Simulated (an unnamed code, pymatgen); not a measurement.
## NaCu2Se2: diffraction from a script

Wanted: positions, intensities and indices of the lines of NaCu2Se2. The structure is made up (other elements in a known structure type) and was relaxed with DFT (PBEsol) in that symmetry; it need not be stable.

Library: pymatgen 2026.9.24; kinematic powder X-ray diffraction, neutral independent atoms without anomalous dispersion, Lorentz-polarisation factor of an unpolarised beam without monochromator. For the neutron runs: kinematic powder neutron diffraction, constant wavelength, bound coherent scattering lengths of natural elements, Lorentz factor 1/(sin² θ cos θ), nuclear scattering alone.

## Run 1: Cu Kα (mean) X-rays, λ = 1.54184 Å

Contents of sample.cif:

```cif
data_sample
_cell_length_a 5.37201
_cell_length_b 5.37314
_cell_length_c 13.08648
_cell_angle_alpha 90.0000
_cell_angle_beta 90.0000
_cell_angle_gamma 90.0000
_space_group_name_H-M_alt 'Fmmm'
_space_group_IT_number 69
loop_
_space_group_symop_operation_xyz
  'x,y,z'
  '-x,-y,-z'
  '-x,-y,z'
  'x,y,-z'
  'x,-y,-z'
  '-x,y,z'
  '-x,y,-z'
  'x,-y,z'
  'x+1/2,y,z+1/2'
  '-x+1/2,-y,-z+1/2'
  '-x+1/2,-y,z+1/2'
  'x+1/2,y,-z+1/2'
  'x+1/2,-y,-z+1/2'
  '-x+1/2,y,z+1/2'
  '-x+1/2,y,-z+1/2'
  'x+1/2,-y,z+1/2'
  'x+1/2,y+1/2,z'
  '-x+1/2,-y+1/2,-z'
  '-x+1/2,-y+1/2,z'
  'x+1/2,y+1/2,-z'
  'x+1/2,-y+1/2,-z'
  '-x+1/2,y+1/2,z'
  '-x+1/2,y+1/2,-z'
  'x+1/2,-y+1/2,z'
  'x,y+1/2,z+1/2'
  '-x,-y+1/2,-z+1/2'
  '-x,-y+1/2,z+1/2'
  'x,y+1/2,-z+1/2'
  'x,-y+1/2,-z+1/2'
  '-x,y+1/2,z+1/2'
  '-x,y+1/2,-z+1/2'
  'x,-y+1/2,z+1/2'
loop_
_atom_site_label
_atom_site_type_symbol
_atom_site_fract_x
_atom_site_fract_y
_atom_site_fract_z
_atom_site_occupancy
  Se1 Se 0.500000 0.000000 0.36612 1
  Cu1 Cu 0.750000 0.250000 0.250000 1
  Na1 Na 0.500000 0.000000 0.000000 1
```

run.py:

```python
from pymatgen.analysis.diffraction.xrd import XRDCalculator
from pymatgen.io.cif import CifParser

s = CifParser("sample.cif", occupancy_tolerance=1.01).parse_structures(primitive=False)[0]
print(s.composition.formula, "|", len(s), "sites | density %.3f g/cm^3" % s.density)
calc = XRDCalculator(wavelength="CuKa", debye_waller_factors={"Se": 1.05, "Cu": 0.91, "Na": 1.15})
pat = calc.get_pattern(s, two_theta_range=(5, 70))
print("2theta      d       I   hkl x multiplicity")
for tt, d, i, hkls in zip(pat.x, pat.d_hkls, pat.y, pat.hkls):
    if i >= 0.1:
        print("%7.3f %7.4f %7.2f  " % (tt, d, i) + " ".join("(" + " ".join(map(str, h["hkl"])) + ")x%d" % h["multiplicity"] for h in hkls))
```

```console
$ python run.py
```

```text
Na4 Cu8 Se8 | 20 sites | density 5.416 g/cm^3
2theta      d       I   hkl x multiplicity
 13.533  6.5432  100.00  (0 0 2)x2
 24.398  3.6484   38.68  (1 1 1)x8
 31.221  2.8648   71.21  (1 1 3)x8
 33.351  2.6866    1.20  (0 2 0)x2
 33.358  2.6860    1.20  (2 0 0)x2
 36.142  2.4852   21.04  (0 2 2)x4
 36.149  2.4848   21.03  (2 0 2)x4
 41.398  2.1811    1.29  (0 0 6)x2
 41.916  2.1553   12.85  (1 1 5)x8
 43.592  2.0762   40.42  (0 2 4)x4
 43.598  2.0760   40.40  (2 0 4)x4
 47.890  1.8995   42.29  (2 2 0)x4
 49.999  1.8242   12.42  (2 2 2)x8
 54.165  1.6933   12.33  (0 2 6)x4
 54.170  1.6932   12.33  (2 0 6)x4
 54.456  1.6850    3.64  (1 3 1)x8
 54.466  1.6847    3.63  (3 1 1)x8
 54.722  1.6774    7.99  (1 1 7)x8
 56.234  1.6358   11.02  (0 0 8)x2
 58.278  1.5832    9.86  (1 3 3)x8
 58.287  1.5830    9.86  (3 1 3)x8
 65.121  1.4324    1.05  (2 2 6)x8
 65.496  1.4251    2.80  (1 3 5)x8
 65.505  1.4250    2.80  (3 1 5)x8
 66.976  1.3972    0.13  (0 2 8)x4
 66.981  1.3971    0.13  (2 0 8)x4
 69.179  1.3580    0.12  (1 1 9)x8
```

It took 1.1 s on 4 threads of Arm Neoverse V2, on a shared host, peak memory 0.16 GiB.

27 lines are printed; the strongest is 002 at 13.53° (d = 6.543 Å).

## Run 2: neutrons of λ = 2.41 Å

run.py:

```python
from pymatgen.analysis.diffraction.neutron import NDCalculator
from pymatgen.io.cif import CifParser

s = CifParser("sample.cif", occupancy_tolerance=1.01).parse_structures(primitive=False)[0]
print(s.composition.formula, "|", len(s), "sites | density %.3f g/cm^3" % s.density)
calc = NDCalculator(wavelength=2.41, debye_waller_factors={"Se": 0.87, "Cu": 0.91, "Na": 1.21})
pat = calc.get_pattern(s, two_theta_range=(5, 90))
from math import pi
print("  2theta        Q        d        I  hkl")
for tt, d, i, hkls in zip(pat.x, pat.d_hkls, pat.y, pat.hkls):
    if i >= 1:
        print(f"{tt:8.3f} {2 * pi / d:8.4f} {d:8.4f} {i:8.2f}  " + " ".join("(" + " ".join(map(str, h["hkl"])) + ")x%d" % h["multiplicity"] for h in hkls))
```

```console
$ python run.py
```

```text
Na4 Cu8 Se8 | 20 sites | density 5.416 g/cm^3
  2theta        Q        d        I  hkl
  21.224   0.9603   6.5432    79.05  (0 0 2)x2
  38.572   1.7222   3.6484    26.71  (1 1 1)x8
  43.224   1.9205   3.2716     1.33  (0 0 4)x2
  49.747   2.1932   2.8648    93.76  (1 1 3)x8
  53.298   2.3387   2.6866     1.28  (0 2 0)x2
  53.311   2.3392   2.6860     1.28  (2 0 0)x2
  58.007   2.5282   2.4852    38.76  (0 2 2)x4
  58.018   2.5287   2.4848    38.75  (2 0 2)x4
  67.074   2.8808   2.1811     2.25  (0 0 6)x2
  67.985   2.9152   2.1553    25.87  (1 1 5)x8
  70.954   3.0262   2.0762    71.31  (0 2 4)x4
  70.964   3.0266   2.0760    71.29  (2 0 4)x4
  78.748   3.3078   1.8995   100.00  (2 2 0)x4
  82.687   3.4444   1.8242    28.69  (2 2 2)x8
```

Run time: 1.1 s on 4 threads of Arm Neoverse V2, on a shared host, peak memory 0.16 GiB.

14 lines are printed; the strongest is 220 at 78.75° (d = 1.899 Å).

## Run 3: Cu Kα (mean) X-rays, λ = 1.54184 Å

Contents of run.py:

```python
from pymatgen.analysis.diffraction.xrd import XRDCalculator
from pymatgen.io.cif import CifParser

s = CifParser("sample.cif", occupancy_tolerance=1.01).parse_structures(primitive=False)[0]
print(s.composition.formula, "|", len(s), "sites | density %.3f g/cm^3" % s.density)
calc = XRDCalculator(wavelength="CuKa", debye_waller_factors={"Se": 1.02, "Cu": 1.06, "Na": 1.09})
pat = calc.get_pattern(s, two_theta_range=(0, 75))
print("2theta      d       I   hkl x multiplicity")
for tt, d, i, hkls in zip(pat.x, pat.d_hkls, pat.y, pat.hkls):
    if i >= 0.1:
        print("%7.3f %7.4f %7.2f  " % (tt, d, i) + " ".join("(" + " ".join(map(str, h["hkl"])) + ")x%d" % h["multiplicity"] for h in hkls))
```

```console
$ python run.py
```

```text
Na4 Cu8 Se8 | 20 sites | density 5.416 g/cm^3
2theta      d       I   hkl x multiplicity
 13.533  6.5432  100.00  (0 0 2)x2
 24.398  3.6484   38.78  (1 1 1)x8
 31.221  2.8648   71.50  (1 1 3)x8
 33.351  2.6866    1.26  (0 2 0)x2
 33.358  2.6860    1.25  (2 0 0)x2
 36.142  2.4852   20.85  (0 2 2)x4
 36.149  2.4848   20.84  (2 0 2)x4
 41.398  2.1811    1.24  (0 0 6)x2
 41.916  2.1553   12.93  (1 1 5)x8
 43.592  2.0762   40.19  (0 2 4)x4
 43.598  2.0760   40.18  (2 0 4)x4
 47.890  1.8995   42.11  (2 2 0)x4
 49.999  1.8242   12.14  (2 2 2)x8
 54.165  1.6933   12.18  (0 2 6)x4
 54.170  1.6932   12.18  (2 0 6)x4
 54.456  1.6850    3.66  (1 3 1)x8
 54.466  1.6847    3.66  (3 1 1)x8
 54.722  1.6774    8.04  (1 1 7)x8
 56.234  1.6358   10.94  (0 0 8)x2
 58.278  1.5832    9.95  (1 3 3)x8
 58.287  1.5830    9.95  (3 1 3)x8
 65.121  1.4324    0.95  (2 2 6)x8
 65.496  1.4251    2.83  (1 3 5)x8
 65.505  1.4250    2.83  (3 1 5)x8
 66.976  1.3972    0.16  (0 2 8)x4
 66.981  1.3971    0.16  (2 0 8)x4
 69.179  1.3580    0.12  (1 1 9)x8
 70.046  1.3433    5.50  (0 4 0)x2
 70.063  1.3430    5.50  (4 0 0)x2
 71.730  1.3158    1.66  (0 4 2)x4
 71.746  1.3156    1.66  (4 0 2)x4
 72.186  1.3086    1.89  (0 0 10)x2
```

Time and hardware: 1.1 s on 4 threads of Arm Neoverse V2, on a shared host, peak memory 0.19 GiB.

32 lines are printed; the strongest is 002 at 13.53° (d = 6.543 Å).

**Reading.** The cell of run 1 is orthorhombic, Fmmm. All indices obey h, k, l all odd or all even, so the lattice is face-centred (F). The space group sets no further condition on zones or rows. Absences alone leave F222, F2mm, Fm2m, Fmm2 and Fmmm; intensities must choose among them.

[Logs are printed without paths, hosts, clocks, repeated set-up lines and the standing remarks that a program may print on its own settings, such as how far it seeks lower states.]

[A formula made up here can match a known compound.]
